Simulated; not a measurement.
# Electron–phonon scattering in TiAl3 (I4/mmm), part 2 of 3

How good a conductor is TiAl3 (I4/mmm) when only phonons scatter, and how much computing does the answer need?

DFT PBE, scalar-relativistic, plane waves, PAW; PAW set soft_1.

So far. Step 2 (Relaxing cell and atoms): The largest force is now zero by symmetry and the largest stress component 0.027 GPa. Step 3 (Relaxing tightly for phonons): The largest force is now zero by symmetry and the largest stress component 5.3e-4 GPa, small enough for phonons. The relaxed cell has a = 3.845, c = 8.621 Å (conventional setting).

**4. Electron–phonon run: q 3×3×3, k 9×9×9, scattering 12×12×12**

Phonons, couplings and the Boltzmann equation in one run.

Input file input.yaml:

```yaml
crystal:
  lattice:
    - [-1.9224402859, 1.9224402859, 4.3105310401]
    - [1.9224402859, -1.9224402859, 4.3105310401]
    - [1.9224402859, 1.9224402859, -4.3105310401]
  atoms:
    - { symbol: Ti, position: [0.0, 0.0, 0.0] }
    - { symbol: Al, position: [0.5, 0.5, 0.0] }
    - { symbol: Al, position: [0.75, 0.25, 0.5] }
    - { symbol: Al, position: [0.25, 0.75, 0.5] }
kpoints:
  mp_grid: { grid: [9, 9, 9] }
hamiltonian:
  xc: pbe
  pseudopotentials: { kind: paw, paw: { folder: soft_1 } }
scf:
  occupations: { method: methfessel_paxton, width: 0.2 }
output:
  eigenvalues: true
phonons:
  method: dfpt
  qmesh: [3, 3, 3]
  temperatures: { t_max: 1000, t_step: 50 }
  qpath:
    path:
      - [0.0, 0.0, 0.0]
      - [0.0, 0.0, 0.5]
      - [0.25, 0.25, 0.25]
      - [0.0, 0.5, 0.0]
      - [0.0, 0.0, 0.0]
      - [0.5, 0.5, -0.5]
    npoints: 6
  electrical_resistivity:
    mesh: [12, 12, 12]
    temperatures: [20.0, 50.0, 80.0, 100.0, 150.0, 200.0, 273.0, 300.0, 400.0, 500.0, 600.0, 800.0]
  superconductivity: { mesh: [12, 12, 12] }
```

Command:

```bash
$ dft run input.yaml --threads 16 --pin off --max-ram 92160MiB --backend cuda --events-out ev --progress --plain --runs-dir out --max-vram 78GiB
```

Numbers of over 12 decimals in the logs are rounded to 6 here.

The program printed:

```text
[...]
Crystal: 4 atoms, lattice volume = 63.723 Å³
Basis set: ecut = 420 eV, 1299 PW (Γ), exchange–correlation on 72×72×72 points (8 copies of the dense FFT grid, shifted against one another)
Bands: 15, of which v1, the nominal top of the filled ones, is band 11 counted from 1 (10 counted from 0)
Symmetry: 16 space group operations
k-points: 75 of 729
[...]
SCF iter   1: F=—  HF=-4114.035071 eV  |F-HF|=—  |Δ(HF+E_count)|=         —  Δρ=2.88e-2  dr2=6.22e-1  ethr=3.10e-3  ⟨swp⟩=4.9  Hψ=5693  notcnv=0
[...]
SCF iter   2: F=—  HF=-4113.894537 eV  |F-HF|=—  |Δ(HF+E_count)|=   1.41e-1  S|Δr|=    0.00e0  Δρ=1.84e-2  dr2=2.78e-1  ethr=2.96e-3  ⟨swp⟩=2.0  Hψ=1983  notcnv=0
[...]
SCF iter   9: F=-4113.762815 eV  HF=-4113.762815 eV  |F-HF|=2.73e-12  |Δ(HF+E_count)|=  7.19e-11  S|Δr|=    0.00e0  Δρ=1.37e-7  dr2=9.01e-12  ethr=1.00e-12  ⟨swp⟩=4.0  Hψ=5089  notcnv=0
SCF 1 converged in 9 iterations: F = -4113.762815 eV  dr2 = 9.01e-12
[...]
phonons: the bands overlap, so this run is a metal and interpolates without the dipole-dipole term. If the crystal is really an insulator or semiconductor, its LO-TO splitting is missing
[...]
NSCF: frozen V_eff on 75 k-points, pencils in batches of 32, up to order 60
[...]
NSCF: frozen V_eff on 75 k-points
[...]
DFPT response loops at q = (0, 0, 0) (fractional): preconditioner auto → Kerker (q_TF=auto, 2.267 Å⁻¹) (partly filled bands, converged f_vac=0.000); β = 1.00, the filter's whole step (`scf.mixing.beta` (0.50) is not read by the response loops under this deck's `scf.mixing.preconditioner`; to damp them name `kerker` or `kerker_dos`, under which they read `scf.mixing.beta`, and type it under 1.00, their step now; both keys bind the ground state too); Anderson in place of MSR1; while a model of the screening serves, it and β = 1 on shorter waves in the place of filter and β
[...]
SCF iter   1: F=—  HF=-4114.035071 eV  |F-HF|=—  |Δ(HF+E_count)|=         —  Δρ=2.88e-2  dr2=6.22e-1  ethr=3.10e-3  ⟨swp⟩=4.9  Hψ=5693  notcnv=0
[...]
SCF 2 converged in 9 iterations: F = -4113.762815 eV  dr2 = 9.06e-12
[...]
SCF converged after 9 iterations
[...]
Hall coefficient in a weak field at 100 K (a third of the trace): 9.637e-11 m³/C (as a tensor it moves by 32.0 % between the two finest meshes); by each state's relaxation time: 8.033e-11 m³/C; by a constant relaxation time: (none: it, or that of a finer mesh, parts from a neighbouring mesh's by over half of the finer one's)
  mean free path at 150 K (of a tensor a third of its trace): 47.1 nm by what each carries, 41.6 by the Fermi surface alone
[...]
the resistivity times a path that all electrons share, by the Fermi surface of the deck's mesh alone (a third of the trace): 1.458e-15 Ω·m²
  not converged in the mesh (λ; λ_tr; the resistivity at 20 K by 41.77 %; the resistivity at 50 K by 17.95 %; the resistivity at 80 K by 22.31 %; the resistivity at 100 K by 23.69 %; the resistivity at 150 K by 24.77 %; the resistivity at 200 K by 25.03 %; the resistivity at 273 K by 25.05 %; the resistivity at 300 K by 25.02 %; the resistivity at 400 K by 24.82 %; the resistivity at 500 K by 24.53 %; the resistivity [...]
  vibrations of 27 cells: unjudged by the run; compare a larger repeat
  the changes of the potential over all sites missed a rigid shift's by 0.00 % (the site terms' by 0.08 %)
  at the force constants' own smearing the fine mesh and the k-points of their solves give squared frequencies that differ by 1.1 % of the larger at the most, at (0, 0, 0.3333)
--- Superconductivity: potentials and phonons of a 3×3×3 supercell ---
           mesh         λ    ħω_log (meV)  μ* declared at (meV)
       12×12×12    0.1667          29.129               31.885
          6×6×6    0.1692          29.264               31.805
          3×3×3    0.1561          29.629               31.853
  λ by the species' shares of the modes' patterns: Ti 0.0435, Al 0.1232
  with the Fermi level up to 46.7 meV (the hardest mode) off, states and modes as they are: density of states 0.8178 to 0.8815 /eV of one spin and cell, λ 0.1579 to 0.1730
  transition temperature on the deck's mesh (K), isotropic and anisotropic, restricted to the Fermi surface (FSR) and over the full bandwidth (FBW), and the last with the density of states resolved in a narrower window:
        μ*   McMillan   Allen–Dynes      iso. FSR      iso. FBW    aniso. FSR    aniso. FBW  narrow window
      0.08      0.000         0.000    none_found    none_found    none_found    none_found     none_found
      0.10      0.000         0.000    none_found    none_found    none_found    none_found     none_found
      0.12      0.000         0.000    none_found    none_found    none_found    none_found     none_found
      0.13      0.000         0.000    none_found    none_found    none_found    none_found     none_found
      0.14      0.000         0.000    none_found    none_found    none_found    none_found     none_found
      0.16          -             -    none_found    none_found    none_found    none_found     none_found
      0.20          -             -    none_found    none_found    none_found    none_found     none_found
  none_found: no transition down to 0.1 K
  isotope coefficients −∂ln Tc/∂ln M under μ* = 0.13, the force constants as they are, of the isotropic transitions restricted to the Fermi surface and over the full bandwidth: Ti - and -, Al - and -
  converged in the mesh: between neighbouring meshes, the two finest first, λ moves by 1.49 % and 7.75 % and the anisotropic transition temperature over the full bandwidth at μ* = 0.13 by nothing (neither mesh has one) and nothing (neither mesh has one); converged means that the two finest part by at most 2.00 % and 5.00 %
  vibrations of 27 cells: unjudged by the run; compare a larger repeat
[...]
```

It took 39 s on 1 × NVIDIA GB200 with 16 threads of Arm Neoverse V2, shared host; peak memory 4.4 GiB; 4.7 min of CPU time.

This step gave:

| Item | Value |
| --- | --- |
| zero point energy | 0.1863 eV/cell |
| share of imaginary modes in the plain interpolation between solved wavevectors | 0 |
| highest frequency, solved or plainly interpolated | 375 cm⁻¹ |
| Debye temperature (second moment) | 482 K |
| resistivity at 300 K | 10.53 μΩ cm, mean of the axes |
| coupling constant λ | 0.1667 |
| density of states at the Fermi level | 0.8549 states/eV a spin and cell |
| log mean phonon energy ħω_log | 29.13 meV |
| transport coupling constant λ_tr | 0.1854, 0.1854, 0.1659 (xx, yy, zz) |
| Drude plasma energy | 4.313, 4.313, 4.03 eV (xx, yy, zz) |
| resistivity times mean free path | 14.44, 14.44, 14.85 × 10⁻¹⁶ Ω m² (xx, yy, zz) |
| second-moment phonon energy ħω₂ | 31.89 meV |

Some points of the scattering mesh along the symmetry lines, up to three branches each (those of largest λ), at most 39 rows; the frequencies are those of the scattering step, which can differ from the solved and plainly interpolated ones; single rows converge slowly. Mode couplings:

```
    q1      q2       q3  branch  ħω (meV)     λ_q  half width (meV)
     0       0   0.4167       5     23.37  0.0536            0.0786
     0       0   0.4167      10     42.96  0.0376             0.187
     0       0   0.4167      12     45.55  0.0107            0.0598
0.1667  0.3333   0.1667       4     23.47  0.0321            0.0476
0.1667  0.3333   0.1667       5     23.59  0.0158            0.0237
0.1667  0.3333   0.1667      10     42.97  0.0145            0.0718
     0  0.3333        0       3     24.43  0.0248            0.0397
     0  0.3333        0       9     36.67  0.0215            0.0775
     0  0.3333        0      12     40.04  0.0386             0.166
0.0833  0.0833  -0.0833       1      4.19  0.0365           0.00172
0.0833  0.0833  -0.0833       3      6.37  0.0521           0.00569
0.0833  0.0833  -0.0833       7     31.28   0.044             0.116
   0.5     0.5     -0.5       1     20.53  0.0109            0.0124
   0.5     0.5     -0.5       7     30.98  0.0488             0.126
   0.5     0.5     -0.5       8     32.75  0.0173            0.0498
```

By its own test the run is not converged in the mesh. λ = 0.167 and 10.5 μΩ cm at 300 K. The run's own test puts 25 % between its two finest meshes on the component of the resistivity at 300 K that moves most, so it is not converged.

**5. Electron–phonon run: q 3×3×3, k 12×12×12, scattering 16×16×16**

The next rung changes the k mesh of the density and its response; the scattering mesh, which samples the Fermi surface.

Changes to input.yaml since step 4:

```diff
@@ -11,3 +11,3 @@
 kpoints:
-  mp_grid: { grid: [9, 9, 9] }
+  mp_grid: { grid: [12, 12, 12] }
 hamiltonian:
@@ -33,4 +33,4 @@
   electrical_resistivity:
-    mesh: [12, 12, 12]
+    mesh: [16, 16, 16]
     temperatures: [20.0, 50.0, 80.0, 100.0, 150.0, 200.0, 273.0, 300.0, 400.0, 500.0, 600.0, 800.0]
-  superconductivity: { mesh: [12, 12, 12] }
+  superconductivity: { mesh: [16, 16, 16] }
```

The program printed:

```text
[...]
Crystal: 4 atoms, lattice volume = 63.723 Å³
Basis set: ecut = 420 eV, 1299 PW (Γ), exchange–correlation on 72×72×72 points (8 copies of the dense FFT grid, shifted against one another)
Bands: 15, of which v1, the nominal top of the filled ones, is band 11 counted from 1 (10 counted from 0)
Symmetry: 16 space group operations
k-points: 163 of 1728
[...]
0.20          -             -    none_found    none_found    none_found    none_found     none_found
  none_found: no transition down to 0.1 K
[...]
not converged in the mesh (λ): between neighbouring meshes, the two finest first, λ moves by 2.38 % and 5.57 % and the anisotropic transition temperature over the full bandwidth at μ* = 0.13 by nothing (neither mesh has one) and nothing (neither mesh has one); converged means that the two finest part by at most 2.00 % and 5.00 %
  vibrations of 27 cells: unjudged by the run; compare a larger repeat
[...]
[key lines of the parts left out:]
SCF converged after 10 iterations
```

Wall time 55 s (1 × NVIDIA GB200 with 16 threads); peak memory 4.1 GiB.

Numbers from this step:

```
zero point energy                                 : 0.1864 eV/cell
highest frequency, solved or plainly interpolated : 373.8 cm⁻¹
resistivity at 300 K                              : 10.7 μΩ cm, mean of the axes
coupling constant λ                               : 0.1683
density of states at the Fermi level              : 0.8611 states/eV a spin and cell
log mean phonon energy ħω_log                     : 29.1 meV
transport coupling constant λ_tr                  : 0.1871, 0.1871, 0.1668 (xx, yy, zz)
Drude plasma energy                               : 4.32, 4.32, 3.95 eV (xx, yy, zz)
resistivity times mean free path                  : 14.2, 14.2, 15.25 × 10⁻¹⁶ Ω m² (xx, yy, zz)
second-moment phonon energy ħω₂                   : 31.88 meV
```

Eliashberg function α²F against phonon energy; read off at these points:

```
phonon energy (meV)     α²F  α²F tr
                0.2       0       0
                1.3       0       0
                2.7  1.0e-4       0
                3.8  4.0e-4  1.0e-4
                5.3  7.0e-4  2.0e-4
                6.4  0.0012  5.0e-4
                7.8   0.002   0.001
                8.9  0.0026  0.0015
               10.0  0.0034  0.0023
               11.5  0.0046  0.0035
               12.6  0.0058  0.0049
               14.0  0.0079  0.0074
               15.1  0.0099    0.01
               16.6  0.0147  0.0162
               17.7  0.0201  0.0232
               18.8  0.0283  0.0334
               20.2  0.0354  0.0432
               21.3  0.0348  0.0436
               22.8  0.0764   0.110
               23.9  0.0733   0.095
               25.3  0.0851  0.0911
               26.4  0.0859   0.101
               26.8  0.0914   0.109
               27.9  0.0611  0.0592
               29.0    0.11   0.124
               30.1   0.117   0.132
               31.2   0.167   0.146
               31.5   0.111   0.118
               32.6   0.093   0.104
               34.1  0.0664  0.0727
               35.2  0.0705    0.07
               35.6   0.127   0.120
               36.6   0.075  0.0711
               37.7   0.114   0.106
               38.5   0.139   0.133
               38.8   0.112   0.102
               40.3   0.162   0.141
               41.4   0.152   0.158
               42.1   0.196   0.216
               42.8   0.190   0.221
               43.9  0.0642  0.0713
               45.4  0.0133   0.017
               46.5  0.0015  0.0017
```

By its own test the run is not converged in the mesh. λ = 0.168 and 10.7 μΩ cm at 300 K, against 0.167 and 10.5 in the run with q 3×3×3, k 9×9×9, scattering 12×12×12 (+1.0 % and +1.6 %). The run's own test puts 12 % between its two finest meshes on the component of the resistivity at 300 K that moves most, more than that change.

**6. Electron–phonon run: q 4×4×4, k 12×12×12, scattering 20×20×20**

The next rung changes the q mesh, which sets the reach of the force constants and couplings; the scattering mesh, which samples the Fermi surface.

Changes to input.yaml since step 5:

```diff
@@ -21,3 +21,3 @@
   method: dfpt
-  qmesh: [3, 3, 3]
+  qmesh: [4, 4, 4]
   temperatures: { t_max: 1000, t_step: 50 }
@@ -33,4 +33,4 @@
   electrical_resistivity:
-    mesh: [16, 16, 16]
+    mesh: [20, 20, 20]
     temperatures: [20.0, 50.0, 80.0, 100.0, 150.0, 200.0, 273.0, 300.0, 400.0, 500.0, 600.0, 800.0]
-  superconductivity: { mesh: [16, 16, 16] }
+  superconductivity: { mesh: [20, 20, 20] }
```

The program printed:

```text
[...]
Crystal: 4 atoms, lattice volume = 63.723 Å³
Basis set: ecut = 420 eV, 1299 PW (Γ), exchange–correlation on 72×72×72 points (8 copies of the dense FFT grid, shifted against one another)
Bands: 15, of which v1, the nominal top of the filled ones, is band 11 counted from 1 (10 counted from 0)
Symmetry: 16 space group operations
k-points: 163 of 1728
[...]
0.13      0.000         0.000    none_found    none_found    none_found    none_found     none_found
      0.14      0.000         0.000    none_found    none_found    none_found    none_found     none_found
      0.16          -             -    none_found    none_found    none_found    none_found     none_found
      0.20          -             -    none_found    none_found    none_found    none_found     none_found
  none_found: no transition down to 0.1 K
[...]
vibrations of 64 cells: unjudged by the run; compare a larger repeat
[...]
[key lines of the parts left out:]
SCF converged after 10 iterations
```

Wall time 2.1 min (1 × NVIDIA GB200 with 16 threads); peak memory 8.9 GiB; 17 min of CPU time.

Numbers from this step:

```
zero point energy                                 : 0.1865 eV/cell
highest frequency, solved or plainly interpolated : 376.3 cm⁻¹
resistivity at 300 K                              : 10.69 μΩ cm, mean of the axes
coupling constant λ                               : 0.1673
density of states at the Fermi level              : 0.8561 states/eV a spin and cell
log mean phonon energy ħω_log                     : 29.2 meV
transport coupling constant λ_tr                  : 0.1858, 0.1858, 0.1663 (xx, yy, zz)
Drude plasma energy                               : 4.313, 4.313, 3.95 eV (xx, yy, zz)
resistivity times mean free path                  : 14.26, 14.26, 15.29 × 10⁻¹⁶ Ω m² (xx, yy, zz)
second-moment phonon energy ħω₂                   : 31.96 meV
```

Resistivity, by row:

```
T (K)  ρ_xx (μΩ cm)      ρ_yy      ρ_zz  ρ by Ziman's lowest order, mean  ρ by relaxation times, mean  within 2 % of the coarser mesh
   20      0.001184  0.001184  0.001074                         0.002461                     0.003264                              no
   50         0.103     0.103    0.1023                            0.178                       0.1212                              no
   80        0.6507    0.6507    0.6662                           0.9201                        0.676                              no
  100          1.31      1.31     1.358                            1.679                        1.329                              no
  150         3.497     3.497     3.702                            3.955                        3.509                              no
  200         5.868     5.868     6.266                             6.34                        5.897                              no
  273         9.233     9.233     9.893                            9.753                        9.293                              no
  300         10.44     10.44     11.19                            10.99                        10.51                              no
  400         14.81     14.81     15.84                             15.5                         14.9                              no
  500          19.1      19.1     20.37                            19.99                         19.2                              no
  600         23.38     23.38     24.85                            24.51                        23.48                              no
  800         32.07     32.07     33.84                            33.85                        32.12                              no
```

By its own test the run is not converged in the mesh. λ = 0.167 and 10.7 μΩ cm at 300 K, against 0.168 and 10.7 in the run with q 3×3×3, k 12×12×12, scattering 16×16×16 (-0.6 % and -0.1 %).

[end of part 2 of 3]

[Logs are printed without paths, hosts, clocks, repeated set-up lines and the standing remarks that a program may print on its own settings, such as how far it seeks lower states.]

[Hosts, paths, dates, database ids (printed as entryN), source tags and the programs' standing remarks are cut or masked in the printed files.]
